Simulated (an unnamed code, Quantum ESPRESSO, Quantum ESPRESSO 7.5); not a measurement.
# Evanescent states of HfO2, fluorite type, lattice constant set to 4.993 Å

Aim: how fast states decay in the gap of HfO2, fluorite type, lattice constant set to 4.993 Å.

Program: Quantum ESPRESSO 7.5. Level of theory: plane-wave DFT, LDA, JTH PAW pseudopotentials (cross-check by the unnamed code with PAW datasets). Results are calculated unless marked as measured.

## 1. Set-up

It takes space group Fm-3m (No. 225, cubic). Conventional cell: a = 4.993 Å, b = 4.993 Å, c = 4.993 Å, α = 90.00°, β = 90.00°, γ = 90.00°. Nearest to Hf lie 8 O at 2.16 Å. Nearest to O lie 4 Hf at 2.16 Å. Farther neighbours and most contacts between anions are not listed.

## 2. Self-consistent run

pwcond needs a cell whose third axis lies along the current and stands perpendicular to the other two.

scf.in reads:

```
&control
  prefix = 'scf'
  outdir = './out'
  pseudo_dir = './pseudo'
  calculation = 'scf'
  tprnfor = .true.
/
&system
  ibrav = 0
  nat = 6
  ntyp = 2
  ecutwfc = 45
  ecutrho = 360
  occupations = 'fixed'
  nbnd = 28
/
&electrons
  conv_thr = 1e-09
  mixing_beta = 0.6
  electron_maxstep = 120
/
ATOMIC_SPECIES
  Hf  178.4900  Hf.LDA_PW-JTH.UPF
  O   15.9990  O.LDA_PW-JTH.UPF
CELL_PARAMETERS angstrom
  3.53058415846443 0.00000000000000 0.00000000000000
  0.00000000000000 3.53058415846443 0.00000000000000
  0.00000000000000 0.00000000000000 4.99300000000000
ATOMIC_POSITIONS crystal
  Hf  0.000000000000 0.000000000000 0.000000000000
  O   0.500000000000 0.000000000000 0.250000000000
  O   0.000000000000 0.500000000000 0.250000000000
  Hf  0.500000000000 0.500000000000 0.500000000000
  O   0.500000000000 0.000000000000 0.750000000000
  O   0.000000000000 0.500000000000 0.750000000000
K_POINTS automatic
  8 8 6 0 0 0
```

On the command line:

```sh
$ OMP_NUM_THREADS=1 mpirun -n 2 pw.x -nk 2 -in scf.in > scf.out
```

Output:

```text
Program PWSCF v.7.5 starts
[citation notice left out]

     Parallel version (MPI & OpenMP), running on       2 processor cores
     Number of MPI processes:                 2
     Threads/MPI process:                     1

     MPI processes distributed on     1 nodes
[...]
Current dimensions of program PWSCF are:
     Max number of different atomic species (ntypx) = 10
     Max number of k-points (npk) =  40000
     Max angular momentum in pseudopotentials (lmaxx) =  4
     file Hf.LDA_PW-JTH.UPF: wavefunction(s)  5S 5P 6P 5D 0D renormalized
     file O.LDA_PW-JTH.UPF: wavefunction(s)  0S 2P 0P renormalized
     Found identity + ( -0.5000 -0.5000 -0.5000) symmetry
     This is a supercell, fractional translations are disabled
     Message from routine setup:
     using ibrav=0 with symmetry is DISCOURAGED, use correct ibrav instead

     K-points division:     npool     =       2
     Subspace diagonalization in iterative solution of the eigenvalue problem:
     a serial algorithm will be used

     G-vector sticks info
     --------------------
     sticks:   dense  smooth     PW     G-vecs:    dense   smooth      PW
     Sum        1281     641    193                48521    17161    2935

     Using Slab Decomposition

     bravais-lattice index     =            0
     lattice parameter (alat)  =       6.6718  a.u.
     unit-cell volume          =     420.0019 (a.u.)^3
     number of atoms/cell      =            6
     number of atomic types    =            2
     number of electrons       =        48.00
     number of Kohn-Sham states=           28
     kinetic-energy cutoff     =      45.0000  Ry
     charge density cutoff     =     360.0000  Ry
     scf convergence threshold =      1.0E-09
     mixing beta               =       0.6000
     number of iterations used =            8  plain     mixing
     Exchange-correlation= SLA PW NOGX NOGC
                           (   1   4   0   0   0   0   0)

     celldm(1)=   6.671837  celldm(2)=   0.000000  celldm(3)=   0.000000
     celldm(4)=   0.000000  celldm(5)=   0.000000  celldm(6)=   0.000000

     crystal axes: (cart. coord. in units of alat)
               a(1) = (   1.000000   0.000000   0.000000 )
               a(2) = (   0.000000   1.000000   0.000000 )
               a(3) = (   0.000000   0.000000   1.414214 )

     reciprocal axes: (cart. coord. in units 2 pi/alat)
               b(1) = (  1.000000  0.000000  0.000000 )
               b(2) = (  0.000000  1.000000  0.000000 )
               b(3) = (  0.000000  0.000000  0.707107 )

     PseudoPot. # 1 for Hf read from file:
     ./pseudo/Hf.LDA_PW-JTH.UPF
     Pseudo is Projector augmented-wave + core cor, Zval = 12.0
     Generated using ATOMPAW code
     Shape of augmentation charge: SINC**2
     Using radial grid of 1119 points,  6 beta functions with:
                l(1) =   0
                l(2) =   0
                l(3) =   1
                l(4) =   1
                l(5) =   2
                l(6) =   2
     Q(r) pseudized with 0 coefficients

     PseudoPot. # 2 for O  read from file:
     ./pseudo/O.LDA_PW-JTH.UPF
     Pseudo is Projector augmented-wave + core cor, Zval =  6.0
     Generated using ATOMPAW code
     Shape of augmentation charge: SINC**2
     Using radial grid of  943 points,  4 beta functions with:
                l(1) =   0
                l(2) =   0
                l(3) =   1
                l(4) =   1
     Q(r) pseudized with 0 coefficients

     atomic species   valence    mass     pseudopotential
     Hf               12.00   178.49000     Hf( 1.00)
     O                 6.00    15.99900     O ( 1.00)

     16 Sym. Ops., with inversion, found

   Cartesian axes

     site n.     atom                  positions (alat units)
         1        Hf     tau(   1) = (   0.0000000   0.0000000   0.0000000  )
         2        O      tau(   2) = (   0.5000000   0.0000000   0.3535534  )
         3        O      tau(   3) = (   0.0000000   0.5000000   0.3535534  )
         4        Hf     tau(   4) = (   0.5000000   0.5000000   0.7071068  )
         5        O      tau(   5) = (   0.5000000   0.0000000   1.0606602  )
         6        O      tau(   6) = (   0.0000000   0.5000000   1.0606602  )

     number of k points=    60
                       cart. coord. in units 2pi/alat
        k(    1) = (   0.0000000   0.0000000   0.0000000), wk =   0.0052083
        k(    2) = (   0.0000000   0.0000000   0.1178511), wk =   0.0104167
        k(    3) = (   0.0000000   0.0000000   0.2357023), wk =   0.0104167
        k(    4) = (   0.0000000   0.0000000  -0.3535534), wk =   0.0052083
        k(    5) = (   0.0000000   0.1250000   0.0000000), wk =   0.0208333
        k(    6) = (   0.0000000   0.1250000   0.1178511), wk =   0.0416667
        k(    7) = (   0.0000000   0.1250000   0.2357023), wk =   0.0416667
        k(    8) = (   0.0000000   0.1250000  -0.3535534), wk =   0.0208333
        k(    9) = (   0.0000000   0.2500000   0.0000000), wk =   0.0208333
        k(   10) = (   0.0000000   0.2500000   0.1178511), wk =   0.0416667
[...]
k(   60) = (  -0.5000000  -0.5000000  -0.3535534), wk =   0.0052083

     Dense  grid:    48521 G-vectors     FFT dimensions: (  45,  45,  60)

     Smooth grid:    17161 G-vectors     FFT dimensions: (  30,  30,  45)

     Estimated max dynamical RAM per process >     136.32 MB

     Estimated total dynamical RAM >     260.80 MB

     Initial potential from superposition of free atoms

     starting charge      47.9969, renormalised to      48.0000
     Starting wfcs are   68 randomized atomic wfcs
     Checking if some PAW data can be deallocated...

     total cpu time spent up to now is        2.1 secs

     per-process dynamical memory:    66.5 Mb

     Self-consistent Calculation

     iteration #  1     ecut=    45.00 Ry     beta= 0.60
     Davidson diagonalization with overlap
     ethr =  1.00E-02,  avg # of iterations =  2.0

     total cpu time spent up to now is        3.4 secs

     total energy              =   -1519.50289102 Ry
     estimated scf accuracy    <       2.03883202 Ry

     iteration #  2     ecut=    45.00 Ry     beta= 0.60
[...]
total energy              =   -1520.06520082 Ry
     estimated scf accuracy    <       1.64451539 Ry

     iteration #  3     ecut=    45.00 Ry     beta= 0.60
[...]
total energy              =   -1520.39116958 Ry
     estimated scf accuracy    <       0.01252082 Ry

     iteration #  4     ecut=    45.00 Ry     beta= 0.60
[...]
total energy              =   -1520.39543185 Ry
     estimated scf accuracy    <       0.02972346 Ry

     iteration #  5     ecut=    45.00 Ry     beta= 0.60
[...]
total energy              =   -1520.40286831 Ry
     estimated scf accuracy    <       0.00024075 Ry

     iteration #  6     ecut=    45.00 Ry     beta= 0.60
[...]
total energy              =   -1520.39934114 Ry
     estimated scf accuracy    <       0.01516082 Ry

     iteration #  7     ecut=    45.00 Ry     beta= 0.60
[...]
total energy              =   -1520.40159255 Ry
     estimated scf accuracy    <       0.00019116 Ry

     iteration #  8     ecut=    45.00 Ry     beta= 0.60
[...]
total energy              =   -1520.40161186 Ry
     estimated scf accuracy    <       0.00001303 Ry

     iteration #  9     ecut=    45.00 Ry     beta= 0.60
[...]
total energy              =   -1520.40161700 Ry
     estimated scf accuracy    <       0.00000028 Ry

     iteration # 10     ecut=    45.00 Ry     beta= 0.60
[...]
total energy              =   -1520.40161694 Ry
     estimated scf accuracy    <       0.00000024 Ry

     iteration # 11     ecut=    45.00 Ry     beta= 0.60
[...]
total energy              =   -1520.40161699 Ry
     estimated scf accuracy    <          2.8E-09 Ry

     iteration # 12     ecut=    45.00 Ry     beta= 0.60
[...]
End of self-consistent calculation

          k = 0.0000 0.0000 0.0000 (  2157 PWs)   bands (ev):

   -47.7574 -47.7331 -16.8551 -16.4372 -16.4372 -16.2821 -16.2821 -16.2821
    -5.6687  -3.7650  -3.1647  -2.2815   6.2212   7.4160   7.4160   7.4160
     9.5107   9.5107  11.4776  11.4776  12.4707  12.4707  12.4707  13.1117
    16.8179  16.9072  16.9073  19.1373

          k = 0.0000 0.0000 0.1179 (  2148 PWs)   bands (ev):

   -47.7558 -47.7347 -16.8207 -16.4270 -16.4270 -16.3252 -16.2926 -16.2926
    -5.5217  -3.6849  -3.3666  -2.4081   6.5533   7.5001   7.5001   7.7343
     9.2302   9.2302  11.7216  11.7216  11.7734  12.4900  12.4900  12.5618
    16.9655  17.0040  17.1946  19.5325

          k = 0.0000 0.0000 0.2357 (  2124 PWs)   bands (ev):

   -47.7513 -47.7391 -16.7241 -16.4390 -16.3987 -16.3987 -16.3212 -16.3212
    -5.1110  -3.8811  -3.4555  -2.7271   7.4664   7.7506   7.7506   8.6137
     8.6837   8.6837  10.3220  11.3032  12.1374  12.1374  12.5060  12.5060
    17.2810  17.3228  17.5747  18.1602

          k = 0.0000 0.0000-0.3536 (  2124 PWs)   bands (ev):

   -47.7452 -47.7452 -16.5859 -16.5859 -16.3600 -16.3600 -16.3600 -16.3600
    -4.5207  -4.5207  -3.1129  -3.1129   8.1567   8.1567   8.1567   8.1567
     8.7874   8.7874   9.8781   9.8781  12.4165  12.4165  12.4165  12.4165
    17.6264  17.6264  17.6946  17.6946

          k = 0.0000 0.1250 0.0000 (  2112 PWs)   bands (ev):

   -47.7556 -47.7331 -16.8250 -16.4777 -16.4290 -16.3372 -16.2943 -16.2857
    -5.5057  -3.7223  -3.2052  -2.4211   6.4124   7.5051   7.5359   7.7447
     9.2928   9.5284  11.2699  11.5533  12.0336  12.1290  12.4938  13.0398
    17.0554  17.0659  17.2067  19.5654

          k = 0.0000 0.1250 0.1179 (  2132 PWs)   bands (ev):

   -47.7541 -47.7346 -16.7985 -16.4624 -16.4196 -16.3876 -16.2955 -16.2926
    -5.3721  -3.6596  -3.3809  -2.5283   6.7279   7.6084   7.6206   7.9960
     9.1086   9.2364  11.5363  11.6986  11.8062  12.1017  12.1733  12.5224
    17.1825  17.2653  17.3453  18.5081

[...]
highest occupied, lowest unoccupied level (ev):    13.1117   16.8179

!    total energy              =   -1520.40161699 Ry
     total all-electron energy =     -1520.401617 Ry
     estimated scf accuracy    <          5.4E-11 Ry

     The total energy is the sum of the following terms:
     one-electron contribution =     -39.44468008 Ry
     hartree contribution      =      51.03378986 Ry
     xc contribution           =     -81.10164840 Ry
     ewald contribution        =    -275.50462835 Ry
     one-center paw contrib.   =   -1175.38445001 Ry

     convergence has been achieved in  12 iterations

     Forces acting on atoms (cartesian axes, Ry/au):

     atom    1 type  1   force =     0.00000000    0.00000000    0.00000000
     atom    2 type  2   force =     0.00000000    0.00000000   -0.00000010
     atom    3 type  2   force =     0.00000000    0.00000000   -0.00000010
     atom    4 type  1   force =     0.00000000    0.00000000    0.00000000
     atom    5 type  2   force =     0.00000000    0.00000000    0.00000010
     atom    6 type  2   force =     0.00000000    0.00000000    0.00000010

     Total force =     0.000000     Total SCF correction =     0.000003
     SCF correction compared to forces is large: reduce conv_thr to get better values

[...]
=------------------------------------------------------------------------------=
   JOB DONE.
=------------------------------------------------------------------------------=
```

Wall time 23 s (2 MPI ranks of AMD EPYC 9R45, shared host); peak memory 0.3 GiB; 45 s of CPU time.

Numbers from this step:

```
free energy                          : -20686.1178 eV
valence top, on the run's zero       : 13.11 eV
conduction bottom, on the run's zero : 16.82 eV
gap by band count                    : 3.706 eV
```

The program's own clock; routines nest. Time by routine:

| routine | wall time (s) | calls |
| --- | --- | --- |
| PWSCF | 22.2 | 1 |
| electrons | 19.78 | 1 |
| c_bands | 15.73 | 12 |
| cegterg | 14.27 | 360 |
| h_psi | 10.05 | 1666 |
| fftw | 8.28 | 74398 |
| vloc_psi | 8.01 | 1666 |
| sum_band | 2.75 | 12 |
| init_run | 2 | 1 |
| calbec | 1.43 | 2146 |
| wfcinit | 1.1 | 1 |
| h_psi:calbec | 1.05 | 1666 |
| newd | 0.94 | 13 |
| add_vuspsi | 0.93 | 1666 |

The run needed 12 iterations to bring the estimated error under 1e-09 Ry.

(Part 1 of 4 ends here.)

[Logs are printed without paths, hosts, clocks, repeated set-up lines and the standing remarks that a program may print on its own settings, such as how far it seeks lower states.]

[Hosts, paths, dates, database ids (printed as entryN), source tags and the programs' standing remarks are cut or masked in the printed files.]

[Maps of the electrostatic potential energy from the unnamed code leave out the sawtooth potential of an applied field or a dipole correction, so their vacuum need not be flat; planar profiles and work functions include it.]
